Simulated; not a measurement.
# CF/CF/CF (chair multilayer): band gap by G0W0 on PBEsol

How far does one-shot GW move the PBEsol gap of CF/CF/CF (chair multilayer)?

Main program and level: unnamed code; PBEsol, then G0W0 on it, plane waves, PAW.

Most raw output is cut from this account.

## Step 1: The structure

The cell holds 12 atoms: 6 C and 6 F. Cell: a = 2.610 Å, b = 2.610 Å, c = 57.600 Å, α = 90.0°, β = 90.0°, γ = 120.0°. Regions: layer 1 (CF), 4 atoms (2 C and 2 F); layer 2 (CF), 4 atoms (2 C and 2 F); layer 3 (CF), 4 atoms (2 C and 2 F). Vacuum lies along c.

The start is a generated structure, not a measured one. The Coulomb interaction is cut off across the vacuum.

The logs state that the PAW files were generated under PBE.

## Step 2: Relaxation

The structure is relaxed first.

This step: DFT, PBEsol-D3(BJ), plane waves, PAW; PAW set soft_1.

Input file input.yaml:

```yaml
crystal:
  lattice:
    - [2.61, 0.0, 0.0]
    - [-1.305, 2.2603263039, 0.0]
    - [0.0, 0.0, 57.6]
  atoms:
    - { symbol: C, position: [0.3333333333, 0.6666666667, 0.4008680555] }
    - { symbol: C, position: [0.6666666667, 0.3333333333, 0.3921875] }
    - { symbol: F, position: [0.3333333333, 0.6666666667, 0.4248263889] }
    - { symbol: F, position: [0.6666666667, 0.3333333333, 0.3682291667] }
    - { symbol: C, position: [0.3333333333, 0.6666666667, 0.5043402778] }
    - { symbol: C, position: [0.6666666667, 0.3333333333, 0.4956597222] }
    - { symbol: F, position: [0.3333333333, 0.6666666667, 0.5282986111] }
    - { symbol: F, position: [0.6666666667, 0.3333333333, 0.4717013889] }
    - { symbol: C, position: [0.3333333333, 0.6666666667, 0.6078125] }
    - { symbol: C, position: [0.6666666667, 0.3333333333, 0.5991319445] }
    - { symbol: F, position: [0.3333333333, 0.6666666667, 0.6317708333] }
    - { symbol: F, position: [0.6666666667, 0.3333333333, 0.5751736111] }
  periodic: [true, true, false]
kpoints:
  mp_grid: { grid: [9, 9, 1] }
hamiltonian:
  xc: pbesol
  dispersion: d3bj
  pseudopotentials: { kind: paw, paw: { folder: soft_1 }, xc_functional: pbe }
scf:
  occupations: { method: fermi_dirac, width: 0.02 }
relax:
  f_tol: 0.01
  max_steps: 100
  cell: {}
```

On the command line:

```sh
$ dft run input.yaml --threads 8 --pin off --max-ram 17510MiB --backend cpu --events-out ev --progress --plain --runs-dir out
```

Wall time 17 s (8 threads of Arm Neoverse V1, shared host); peak memory 1 GiB; 2.1 min of CPU time.

Step by step:

| step | energy less that of the first step (eV) | largest force component (eV/Å) | volume (Å³) |
| --- | --- | --- | --- |
| 1 | 0.0000 | 0.7402 | 339.81 |
| 2 | -0.0841 | 0.2598 | 335.10 |
| 3 | -0.1034 | 0.0180 | 331.04 |
| 4 | -0.1028 | 0.0146 | 331.72 |
| 5 | -0.1029 | 0.0016 | 331.71 |
| 6 | -0.1030 | 0.0190 | 331.73 |
| 7 | -0.1030 | 0.0082 | 331.73 |
| 8* | -0.0930 | 0.0086 | 331.73 |
| 9 | -0.0936 | 0.0006 | 331.36 |
| 10* | -0.0931 | 0.0006 | 331.36 |

Relaxation steps marked * repeat the geometry before them on a plane-wave basis chosen anew for their cell, so energy and pressure can jump there.

The run keeps the 12 symmetry operations that it works with, so distortions that break them were not tested.

| cell as run | before | after | change |
| --- | --- | --- | --- |
| a (Å) | 2.610 | 2.577 | -1.3 % |
| b (Å) | 2.610 | 2.577 | -1.3 % |

The atoms that moved most (Å, along periodic axes as changes of fractional coordinates times the final cell, across vacuum about the mean position):

| atom | dx | dy | dz | length |
| --- | --- | --- | --- | --- |
| F4 | 0.000 | 0.000 | 0.119 | 0.119 |
| F11 | 0.000 | 0.000 | -0.119 | 0.119 |
| C9 | 0.000 | 0.000 | -0.102 | 0.102 |
| C2 | 0.000 | 0.000 | 0.102 | 0.102 |
| C10 | 0.000 | 0.000 | -0.096 | 0.096 |
| C1 | 0.000 | 0.000 | 0.096 | 0.096 |
| F3 | 0.000 | 0.000 | 0.079 | 0.079 |
| F12 | 0.000 | 0.000 | -0.079 | 0.079 |

Final coordinates:

```cif
data_structure
_symmetry_space_group_name_H-M 'P 1'
_symmetry_Int_Tables_number 1
_cell_length_a 2.5774
_cell_length_b 2.5774
_cell_length_c 57.6000
_cell_angle_alpha 90.000
_cell_angle_beta 90.000
_cell_angle_gamma 120.000
_cell_volume 331.36
loop_
_atom_site_label
_atom_site_type_symbol
_atom_site_fract_x
_atom_site_fract_y
_atom_site_fract_z
_atom_site_occupancy
C1 C 0.33333 0.66667 0.40253 1
C2 C 0.66667 0.33333 0.39397 1
F3 F 0.33333 0.66667 0.42620 1
F4 F 0.66667 0.33333 0.37029 1
C5 C 0.33333 0.66667 0.50428 1
C6 C 0.66667 0.33333 0.49572 1
F7 F 0.33333 0.66667 0.52795 1
F8 F 0.66667 0.33333 0.47205 1
C9 C 0.33333 0.66667 0.60603 1
C10 C 0.66667 0.33333 0.59747 1
F11 F 0.33333 0.66667 0.62971 1
F12 F 0.66667 0.33333 0.57380 1
```

## Step 3: Bands along the symmetry lines

Levels along a band path and on the mesh show where this functional puts the band edges.

This step: DFT, PBEsol, plane waves, PAW; PAW set soft_1.

The cell differs from the one that the last finished run ended in (c 57.600 → 53.100 Å).

Input file input.yaml:

```yaml
crystal:
  lattice:
    - [2.5773547289, 0.0, 0.0]
    - [-1.2886773645, 2.2320546698, 0.0]
    - [0.0, 0.0, 53.1]
  atoms:
    - { symbol: C, position: [0.3333333333, 0.6666666667, 0.3942698938] }
    - { symbol: C, position: [0.6666666667, 0.3333333333, 0.3849806353] }
    - { symbol: F, position: [0.3333333333, 0.6666666667, 0.4199420461] }
    - { symbol: F, position: [0.6666666667, 0.3333333333, 0.3593025985] }
    - { symbol: C, position: [0.3333333333, 0.6666666667, 0.5046429822] }
    - { symbol: C, position: [0.6666666667, 0.3333333333, 0.4953570178] }
    - { symbol: F, position: [0.3333333333, 0.6666666667, 0.5303149179] }
    - { symbol: F, position: [0.6666666667, 0.3333333333, 0.4696850821] }
    - { symbol: C, position: [0.3333333333, 0.6666666667, 0.6150193647] }
    - { symbol: C, position: [0.6666666667, 0.3333333333, 0.6057301062] }
    - { symbol: F, position: [0.3333333333, 0.6666666667, 0.6406974015] }
    - { symbol: F, position: [0.6666666667, 0.3333333333, 0.5800579539] }
  periodic: [true, true, false]
kpoints:
  mp_grid: { grid: [9, 9, 1] }
  band_path:
    path:
      - [0, 0, 0]
      - [0.5, 0, 0]
      - [0.3333333333333, 0.3333333333333, 0]
      - [0, 0, 0]
    npoints: 10
hamiltonian:
  xc: pbesol
  pseudopotentials: { kind: paw, paw: { folder: soft_1 }, xc_functional: pbe }
scf:
  occupations: { method: fermi_dirac, width: 0.02 }
  n_extra_bands: 8
output:
  eigenvalues: true
  forces: true
  stress: true
  write_density: true
  write_potential: true
  elf: true
  volumetric_format: npy
```

Elapsed: 4.4 s, on 8 threads; peak memory 0.98 GiB; 32 s of CPU time.

Numbers from this step:

| Property | Result |
| --- | --- |
| filled bands | 33 |
| gap | 2.904 eV |
| valence top at | Γ |
| conduction bottom at | Γ |
| least direct gap | 2.904 eV |
| cell height | 53.10 Å |
| thickness between outer atoms | 14.94 Å |
| ionisation potential (top face) | 7.569 eV |
| electron affinity (top face) | 4.664 eV |

Over mesh and path the gap is 2.904 eV, direct, at k = Γ. The program's warnings for this run: xc potential rough in thin density.

The electronic bands at the labelled points (eV, zero at the top of the highest nominally filled band):

| point | band 30 | band 31 | band 32 | band 33 | band 34 | band 35 | band 36 | band 37 |
| --- | --- | --- | --- | --- | --- | --- | --- | --- |
| Γ | 0.00 | 0.00 | 0.00 | 0.00 | 2.90 | 3.09 | 3.31 | 7.42 |
| halfway | -2.54 | -0.96 | -0.95 | -0.93 | 4.64 | 4.74 | 4.86 | 7.81 |
| M | -3.70 | -1.52 | -1.50 | -1.48 | 5.32 | 5.34 | 5.36 | 8.76 |
| halfway | -3.81 | -2.32 | -2.29 | -2.27 | 7.30 | 7.33 | 7.36 | 9.02 |
| K | -3.76 | -3.22 | -3.16 | -3.10 | 8.94 | 8.94 | 8.98 | 8.98 |
| halfway | -2.57 | -1.62 | -1.60 | -1.57 | 5.49 | 5.60 | 5.73 | 8.83 |
| Γ | 0.00 | 0.00 | 0.00 | 0.00 | 2.90 | 3.09 | 3.31 | 7.42 |

Electrostatic potential energy in the ca plane at fractional y = 0.333, with atoms of C and F within 0.2 Å of it. With pseudopotentials it is smooth inside the atoms' cores, unlike the true potential.

Ten even steps from '0' (-56 eV) to '9' (0 eV), each cell a mean:
```
99999999999999999997567546889999999756754688
99999999999999999993114102789999998311410278
99999999999999999982002001689999998200200178
99999999999999999994225203789999999422520378
99999999999999999998678656889999999867865688
99999999999999999999998877788899999999887778
99999999999999999999999876788899999999987778
99999999999999999999998877789999999999887778
```
Columns run along c (16.0 Å, from fractional 0.22 to 0.52 of the cell; values clipped at the 3rd and 97th percentile), rows up along a (2.6 Å). Atoms in or near the plane, at fractional coordinates: C at (0.38, 0.67), F at (0.36, 0.67), C at (0.50, 0.67), F at (0.47, 0.67).

ELF in the ca plane at fractional y = 0.333, with atoms of C and F within 0.2 Å of it. It is the smooth field of the valence electrons, not physical close to the nuclei.

Ten even steps from '0' (0.00) to '9' (0.82), each cell a mean:
```
00000000000000000169985599511320005998469951
00000000000000000279888436410000017988744640
00000000000000000279778304410000027977931440
00000000000000000279987558510110017998756750
00000000000000000158974599512441004897369951
00000000000000000013321378525874001332148852
00000000000000000000000267436984000000036743
00000000000000000024531489525873001453148852
```
Columns run along c (16.0 Å, from fractional 0.22 to 0.52 of the cell), rows up along a (2.6 Å). Atoms in or near the plane, at fractional coordinates: C at (0.38, 0.67), F at (0.36, 0.67), C at (0.50, 0.67), F at (0.47, 0.67).

## Step 4: One-shot GW

G0W0 replaces the xc potential by a self-energy built once from the orbitals of the start. Levels are corrected in the window of bands that the input names, at points of the mesh.

This step: G0W0 on PBEsol, plane waves, PAW; PAW set soft_1.

input.yaml, the sections that differ from step 3:

```yaml
kpoints:
  mp_grid: { grid: [6, 6, 1] }
scf:
  occupations: { method: fixed }
  convergence: { dr2_threshold: 1.0e-10 }
gw:
  n_empty_bands: 245
  ecut_chi: 50.0
  qp_bands: [v4, c4]
  qp_kpoints: band_edges
  screening: { model: contour_deformation }
# crystal, hamiltonian: as in step 3
# output: removed
```

Wall time 44 s (8 threads); peak memory 2.3 GiB; 5.3 min of CPU time.

This step gave:

- bands summed: 278
- plane waves in the screening matrix: 295
- q-points in the mesh: 36
- G0W0 gap over the corrected points: 6.105 eV
- k of the valence top: 0, 0, 0
- k of the conduction bottom: 0, 0, 0
- starting gap on the mesh: 2.903 eV
- Z at the valence top: 0.8334
- Z at the conduction bottom: 0.8519
- least direct G0W0 gap over the corrected points: 6.105 eV

Over 5 of 7 irreducible mesh points the G0W0 gap is 6.105 eV, direct, at k = Γ. The PBEsol gap of this run on the mesh is 2.903 eV. The two states that bound the G0W0 gap lie that far apart at the start, so the correction of the gap is 6.105 − 2.903 = +3.202 eV. The start of this run differs from the step before in mesh (9×9×1 and 6×6×1). The program marks 5 of the 40 corrected levels as in doubt (energies apart), neither edge state among them.

Labels follow the order of the start: v1 is the top filled band, c1 the lowest empty one; levels that stay degenerate share a row, the window can cut a multiplet, doubted levels are not marked in this list, bands outside the window were not corrected, and the list may be a part of the corrected levels. Levels before and after the correction, in eV, zero at the valence-band top of each column:

|  | conduction bottom | valence top |
| --- | --- | --- |
| Kohn-Sham | 2.90 | 0.00 |
| G0W0 | 6.10 | 0.00 |

|  | level | occupation | energy (eV) |
| --- | --- | --- | --- |
| Kohn-Sham | Γ v4-v3 | 2 | -0.004 |
| Kohn-Sham | Γ v2-v1 | 2 | 0.000 |
| Kohn-Sham | Γ c1 | 0 | 2.903 |
| Kohn-Sham | Γ c2 | 0 | 3.094 |
| Kohn-Sham | Γ c3 | 0 | 3.311 |
| Kohn-Sham | Γ c4 | 0 | 7.380 |
| G0W0 | Γ v4-v3 | 2 | -0.031 |
| G0W0 | Γ v2-v1 | 2 | 0.000 |
| G0W0 | Γ c1 | 0 | 6.105 |
| G0W0 | Γ c2 | 0 | 6.398 |
| G0W0 | Γ c3 | 0 | 6.669 |
| G0W0 | Γ c4 | 0 | 8.702 |

The parts of the quasiparticle energy for the two states that bound the G0W0 gap, in eV on the run's own scale (QP = start + Σx + Σc − Vxc, with Σc at the quasiparticle energy):

| edge | k | band | start | Σx | Σc | Vxc | Z | QP |
| --- | --- | --- | --- | --- | --- | --- | --- | --- |
| valence top | Γ | 32 | −7.568 | −25.617 | 3.410 | −21.049 | 0.833 | −8.726 |
| conduction bottom | Γ | 34 | −4.664 | −11.050 | −3.620 | −16.714 | 0.852 | −2.621 |

## Step 5: The runs together

Each gap is the least one over the points named; times are wall times on shared hosts, not benchmarks. A G0W0 time includes the run's own self-consistent start. Rows marked * are further runs, not shown as steps, whose inputs differ from the G0W0 step on the same start in the columns given; solver thresholds can differ too.

| level | mesh | files, cutoff | bands summed, screening | points | gap (eV) | valence top | conduction bottom | least direct gap (eV) | time |
| --- | --- | --- | --- | --- | --- | --- | --- | --- | --- |
| PBEsol | 9×9×1 | soft_1 PAW, 420 eV | - | mesh and path | 2.904 | Γ | Γ | 2.904 | 4.4 s |
| G0W0@PBEsol* | 6×6×1 | soft_1 PAW, 420 eV | 135, 28 eV | 5 of 7 irreducible mesh points | 6.481 | Γ | Γ | 6.481 | 21 s |
| G0W0@PBEsol | 6×6×1 | soft_1 PAW, 420 eV | 278, 50 eV | 5 of 7 irreducible mesh points | 6.105 | Γ | Γ | 6.105 | 44 s |

## Step 6: Summary of results

```json
{
  "PBEsol gap over mesh and path": "2.904 eV, direct, at k = Γ",
  "G0W0@PBEsol gap over 5 of 7 irreducible mesh points": "6.105 eV, direct, at k = Γ",
  "GW settings": "6×6×1 mesh, 245 empty bands, screening to 50 eV, PAW set soft_1 files",
  "known limits": "finite bands, screening cutoff and k mesh; no spin-orbit coupling in G0W0; screening cutoff under 40 eV in some runs"
}
```

What this shows: Over 5 of 7 irreducible mesh points the G0W0 gap is 6.105 eV, direct, at k = Γ. The PBEsol gap of this run on the mesh is 2.903 eV. The two states that bound the G0W0 gap lie that far apart at the start, so the correction of the gap is 6.105 − 2.903 = +3.202 eV. The valence state moves by −8.726 − (−7.568) = −1.158 eV and the conduction state by −2.621 − (−4.664) = +2.043 eV, on the run's own scale; with 135 bands the edge states move by −1.302 and +2.276 eV, so the split between the edges depends on the bands and cutoff. Both edges that PBEsol shows over mesh and path lie at k points where levels were corrected. Levels at other points were not corrected, so a lower G0W0 gap elsewhere in the zone is not ruled out. From 135 bands and 28 eV to 278 bands and 50 eV the gap moves by 6.105 − 6.481 = −0.376 eV; bands and screening cutoff rise together, so their parts are not told apart. Two runs can't test a law of convergence, so the limit is not known. For the G0W0 step: the program marks 5 of the 40 corrected levels as in doubt (energies apart), neither edge state among them. The G0W0 runs are scalar-relativistic. No pair of G0W0 runs that differ in the mesh alone is shown (6×6×1 is a supercell whose nearest images lie 15 Å apart), so the error from the mesh is not known here. G0W0 is shown with one set of atomic data (soft_1 PAW), so the error from the files is not known here. A screening cutoff under 40 eV is crude: G0W0@PBEsol with 135 bands at 28 eV.

[Paths, hosts, dates, memory and timing lines, banners, echoed tables and standing remarks are left out of the program output.]

[Logs are printed without paths, hosts, clocks, repeated set-up lines and the standing remarks that a program may print on its own settings, such as how far it seeks lower states.]

[Runs of the session that timed out or met a known fault of the program may be left out.]

[Cells called generated may have been cut or substituted from an entry of the Crystallography Open Database or the Materials Project.]

[Hosts, paths, dates, database ids (printed as entryN), source tags and the programs' standing remarks are cut or masked in the printed files.]
